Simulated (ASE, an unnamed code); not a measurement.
# Antifluorite-type Na2S, size series (336 atoms): a short ab initio trajectory

Wanted: a short trajectory of antifluorite-type Na2S, size series (336 atoms) with its pair distributions.

Main program and level: unnamed code; Kohn-Sham DFT, PBEsol, PAW (set soft_2), plane waves.

## Step 1: The starting structure

The cell holds 336 atoms: 112 S and 224 Na. Its edges and angles: a = 13.080 Å, b = 13.080 Å, c = 45.780 Å, α = 90.0°, β = 90.0°, γ = 90.0°. It derives from Na2S (fluorite-type), repeated 2×2×7. Antifluorite-type Na2S (a = 6.54 Å), 2 x 2 x 7 conventional cells; every coordinate displaced by a Gaussian of 0.03 Å.

What the set-up can't give: Sampling is at Γ alone, for a cell whose shortest periodic width is 13 Å.

## Step 2: Dynamics started at 400 K

Without a thermostat the total energy must stay constant, which tests forces and time step. The time step is 2.0 fs.

The input, input.yaml:

```yaml
crystal:
  lattice:
    - [13.08, 0.0, 0.0]
    - [0.0, 13.08, 0.0]
    - [0.0, 0.0, 45.78]
  atoms:
    - { symbol: S, position: [0.00351, 0.00317, 0.99938] }
    - { symbol: Na, position: [0.12425, 0.12701, 0.03546] }
    - { symbol: Na, position: [0.37367, 0.3742, 0.10674] }
    - { symbol: S, position: [0.00116, 0.25339, 0.07145] }
    [... 326 atom lines left out ...]
    - { symbol: S, position: [0.75208, 0.50027, 0.92867] }
    - { symbol: Na, position: [0.87131, 0.62142, 0.96381] }
    - { symbol: Na, position: [0.62485, 0.87428, 0.8923] }
    - { symbol: S, position: [0.75284, 0.7501, 0.85747] }
    - { symbol: Na, position: [0.87812, 0.8763, 0.89315] }
    - { symbol: Na, position: [0.62322, 0.6223, 0.96394] }
kpoints:
  mp_grid: { grid: [1, 1, 1] }
hamiltonian:
  xc: pbesol
scf:
  occupations: { method: gaussian, width: 0.05 }
output:
  forces: true
md:
  timestep: 2.0
  n_steps: 122
  ensemble: nve
  temperature: 400
  initial_velocities: maxwell_boltzmann
  seed: 758
```

Command:

```
> dft run input.yaml --threads 32 --pin off --max-ram 143360MiB --backend cuda --events-out ev --progress --plain --runs-dir out
```

Wall time 3.1 min (1 × NVIDIA GB200 with 32 threads of Arm Neoverse V2, shared host); peak memory 2.3 GiB; 9.6 min of CPU time.

That memory is the host's; the program planned up to 26 GiB on the GPU. Forces of this run were stored rounded, and per-atom blocks of the log weren't kept.

The program notes that it switched symmetry off.

The trajectory, sampled:

```tsv
time (fs)	T (K)	potential (meV/atom)	conserved (meV/atom)
0.0	400	0.0	0.00
18.0	293	13.8	0.02
30.0	168	30.0	0.04
48.0	106	37.9	0.04
66.0	179	28.5	0.02
84.0	218	23.5	0.02
96.0	216	23.8	0.03
114.0	213	24.1	0.03
132.0	216	23.7	0.02
150.0	214	24.0	0.03
162.0	218	23.5	0.03
180.0	234	21.4	0.02
198.0	233	21.6	0.02
216.0	217	23.6	0.03
228.0	215	23.9	0.02
244.0	212	24.3	0.02
```

Table of mean square displacement by time lag:

```tsv
time lag (fs)	Na (Å²)	S (Å²)
2.0	9.4e-5	6.6e-5
6.0	8.4e-4	5.9e-4
12.0	0.00330	0.00230
16.0	0.00577	0.00401
22.0	0.0106	0.00731
26.0	0.0144	0.00993
32.0	0.0210	0.0144
36.0	0.0258	0.0175
42.0	0.0335	0.0226
46.0	0.0388	0.0260
52.0	0.0469	0.0311
56.0	0.0522	0.0344
62.0	0.0601	0.0391
66.0	0.0651	0.0420
72.0	0.0722	0.0460
76.0	0.0765	0.0482
82.0	0.0823	0.0510
86.0	0.0857	0.0525
92.0	0.0900	0.0541
96.0	0.0923	0.0547
102.0	0.0948	0.0551
106.0	0.0960	0.0551
112.0	0.0970	0.0545
116.0	0.0971	0.0539
122.0	0.0967	0.0526
```

Over the second half of 244 fs the temperature averages 221 K with swings of 8 K r.m.s. The conserved energy stays within 0.05 meV/atom. The mean temperature of 221 K lies well off the 400 K of the input: without a thermostat, part of the starting kinetic energy flows into potential energy (about half from a start near a minimum). The run spans 0.24 ps, too short for its means to be equilibrium values.

## Step 3: Distances and neighbours late in the run

The g(r) is a mean over the second half; what follows it is taken at the last frame.

Density 1.85 g/cm³, 23.31 Å³ an atom.

Mean of 14 frames. Pair distribution functions g(r), in bins of 0.2 Å:

```tsv
r (Å)	total	Na-Na	Na-S	S-S
2.50	0.07	0.00	0.15	0.00
2.70	2.48	0.00	5.58	0.00
2.90	3.26	0.11	7.23	0.00
3.10	1.39	2.21	0.91	0.00
3.30	1.97	4.40	0.03	0.00
3.50	0.46	1.03	0.00	0.00
3.70	0.02	0.05	0.00	0.00
3.90	0.00	0.00	0.00	0.00
4.10	0.01	0.01	0.00	0.00
4.30	0.23	0.46	0.00	0.25
4.50	2.02	2.98	0.00	6.24
4.70	2.51	3.54	0.00	8.40
4.90	0.42	0.77	0.01	0.70
5.10	0.26	0.04	0.55	0.00
5.30	2.01	0.13	4.40	0.00
5.50	2.92	1.07	5.50	0.00
5.70	1.13	1.66	0.89	0.00
5.90	0.27	0.57	0.02	0.00
6.10	0.02	0.05	0.00	0.01
6.30	0.18	0.29	0.00	0.42
6.50	0.72	1.04	0.00	2.35
6.70	0.39	0.57	0.04	1.06
6.90	0.57	0.17	1.10	0.06
7.10	2.19	1.35	3.58	0.00
7.30	2.14	3.08	1.73	0.00
7.50	0.74	1.54	0.12	0.00
7.70	0.30	0.58	0.00	0.39
7.90	1.42	2.08	0.00	4.47
```

Bonds by pair of elements; cutoffs follow the first minimum of g(r), held within bounds set by covalent radii, and pairs that aren't listed don't count as bonded:

```tsv
pair A-B	cutoff (Å)	bonds	mean length (Å)	spread (Å)	shortest (Å)	B about A	A about B
Na-S	3.52	896	2.84	0.112	2.56	4	8
```

How many atoms have how many bonded neighbours:

```tsv
element	mean	4	8
Na	4	224	0
S	8	0	112
```

Bond angles, per cent of each kind in bins of 5°:

```tsv
angle (°)	Na-S-Na	S-Na-S
60–65	1.9	0.0
65–70	17.1	0.0
70–75	20.2	0.0
75–80	3.5	0.0
80–85	0.3	0.0
85–90	0.0	0.0
90–95	0.0	0.0
95–100	0.3	1.2
100–105	5.9	13.7
105–110	18.1	42.2
110–115	14.8	34.7
115–120	3.5	7.7
120–125	0.2	0.5
125–130	0.0	0.0
130–135	0.0	0.0
135–140	0.0	0.0
140–145	0.0	0.0
145–150	0.0	0.0
150–155	0.0	0.0
155–160	0.0	0.0
160–165	0.0	0.0
165–170	0.9	0.0
170–175	6.6	0.0
175–180	6.8	0.0
```

Bond angles (no mean is given where the spread exceeds 20°):

```tsv
angle	count	mean (°)	spread (°)
Na-S-Na	3136	-	-
S-Na-S	1344	109	4.1
```

First main peaks of g(r), for some of the pairs, lie near 3.27 Å (Na-Na), 2.82 Å (Na-S) and 4.63 Å (S-S). With the cutoffs above, all Na atoms have 4 and all S atoms have 8 bonded neighbours.

## Step 4: Single point at the last frame

The last frame is solved once more, with the analyses that the dynamics left out.

The input, input.yaml:

```yaml
crystal:
  lattice:
    - [13.08, 0.0, 0.0]
    - [0.0, 13.08, 0.0]
    - [0.0, 0.0, 45.78]
  atoms:
    - { symbol: S, position: [0.99838, 0.00059, 0.0002] }
    - { symbol: Na, position: [0.11766, 0.12657, 0.03208] }
    - { symbol: Na, position: [0.39658, 0.38794, 0.10451] }
    - { symbol: S, position: [0.98203, 0.25091, 0.07112] }
    [... 326 atom lines left out ...]
    - { symbol: S, position: [0.75532, 0.48595, 0.92452] }
    - { symbol: Na, position: [0.87555, 0.60886, 0.96267] }
    - { symbol: Na, position: [0.61781, 0.89215, 0.89343] }
    - { symbol: S, position: [0.74357, 0.74897, 0.85687] }
    - { symbol: Na, position: [0.86985, 0.86635, 0.89344] }
    - { symbol: Na, position: [0.62263, 0.62616, 0.96441] }
kpoints:
  mp_grid: { grid: [1, 1, 1] }
hamiltonian:
  xc: pbesol
scf:
  occupations: { method: gaussian, width: 0.05 }
output:
  forces: true
  stress: true
  populations: true
  dos:
    method: { smearing: { sigma: 0.08 } }
    de: 0.1
    projected: { site_lists: { Na: [Na], S: [S] } }
  eigenvalues: true
  write_density: true
  write_potential: true
  volumetric_format: npy
  elf: true
```

Run time: 7.5 s. Hardware: 1 × NVIDIA GB200 with 32 threads; peak memory 3.2 GiB.

That memory is the host's; the program planned up to 26.6 GiB on the GPU.

Numbers from this run:

| Property | Result |
| --- | --- |
| free energy | -430052.8369 eV |
| free energy per atom | -1279.9192 eV/atom |
| SCF cycles | 9 |
| pressure | -0.1218 GPa |
| r.m.s. force component | 0.2279 eV/Å |
| longest force | 0.8958 eV/Å |
| Fermi energy | 3.192 eV |
| gap (highest filled to lowest empty level) | 2.195 eV |
| spilling of the projection | 0.003909 |

Length of the force by element:

```tsv
element	coordination	atoms	mean length of the force (eV/Å)	spread	least	most
Na	all	224	0.333	0.150	0.0431	0.756
S	all	112	0.410	0.180	0.0645	0.896
```

Löwdin charges by element (they lack the spilled electrons, 0.031 e an atom on average):

```tsv
element	coordination	atoms	mean charge (e)	spread	least	most
Na	all	224	0.627	0.0022	0.623	0.633
S	all	112	-1.16	0.0055	-1.17	-1.15
```

States in the cell by windows of 1 eV, zero at the Fermi level; some projections on atomic orbitals stand beside the total:

```tsv
from (eV)	to (eV)	total	S p	Na s	S s
-14	-12	0.0	0.0	0.0	0.0
-12	-11	179.9	0.0	20.9	158.3
-11	-10	44.1	0.0	2.9	40.9
-10	-4	0.0	0.0	0.0	0.0
-4	-3	3.7	2.6	1.0	0.0
-3	-2	273.6	215.4	51.9	3.2
-2	-1	394.6	378.4	7.2	0.5
-1	0	0.1	0.1	0.0	0.0
0	1	0.2	0.0	0.2	0.1
1	2	9.8	1.0	6.2	2.4
2	3	62.1	7.9	20.8	4.5
3	4	143.5	16.6	66.9	9.4
4	5	128.5	8.2	51.3	1.8
```

The curve was stored every 0.100 eV, coarse against its broadening of 0.08 eV, so these counts are rough.

Between -26 and -14 eV lie 1344 more states.

The stored curve holds about 2240 of the 2688 electrons; the rest, give or take the few that broadening carries across the Fermi level, lie in deeper levels below its range.

Not all projections were asked for or kept, so they needn't add up to the total.

The levels nearest the highest filled one (over half full), pooled over k-points and spins:

```tsv
level less the highest filled one (eV)	occupation
-0.0587	2
-0.0442	2
-0.0309	2
-0.0263	2
-0.0187	2
0	2
2.19	0
2.42	0
2.45	0
2.97	0
2.98	0
3.48	0
```

Mean Löwdin charges: Na +0.63, S -1.16 e (they miss 0.39 % of the electrons, so they add up to more than the cell's charge). The largest share in the top eV of filled states is S p (97 % of the projected weight), and in the lowest eV of empty states Na s (65 % of the projected weight).

## Step 5: Outcome

* mean temperature, second half: 221 K
* temperature swing, second half: 8.038 K
* slope of the conserved energy against time, by least squares: 0.0066 meV/atom/ps
* free energy per atom: -1279.9192 eV/atom
* density: 1.853 g/cm³
* pressure: -0.1218 GPa
* r.m.s. force component: 0.2279 eV/Å
* gap (highest filled to lowest empty level): 2.195 eV
* wall time of the 2 DFT runs: 3.2 min

In words: Over the second half of 244 fs the temperature averages 221 K with swings of 8 K r.m.s. The conserved energy stays within 0.05 meV/atom. The mean temperature of 221 K lies well off the 400 K of the input: without a thermostat, part of the starting kinetic energy flows into potential energy (about half from a start near a minimum). The run spans 0.24 ps, too short for its means to be equilibrium values. With the cutoffs above, all Na atoms have 4 and all S atoms have 8 bonded neighbours. The highest filled and lowest empty levels differ by 2.19 eV at Γ alone; the mesh holds the band edges only if they fold onto it, so the gap at this level can be narrower or closed, while semilocal functionals tend to narrow gaps against experiment.

What to keep in mind: The pressure of a single frame lacks the kinetic term, about 0.13 GPa here.

[Logs are printed without paths, hosts, clocks, repeated set-up lines and the standing remarks that a program may print on its own settings, such as how far it seeks lower states.]

[Hosts, paths, dates, database ids (printed as entryN), source tags and the programs' standing remarks are cut or masked in the printed files.]
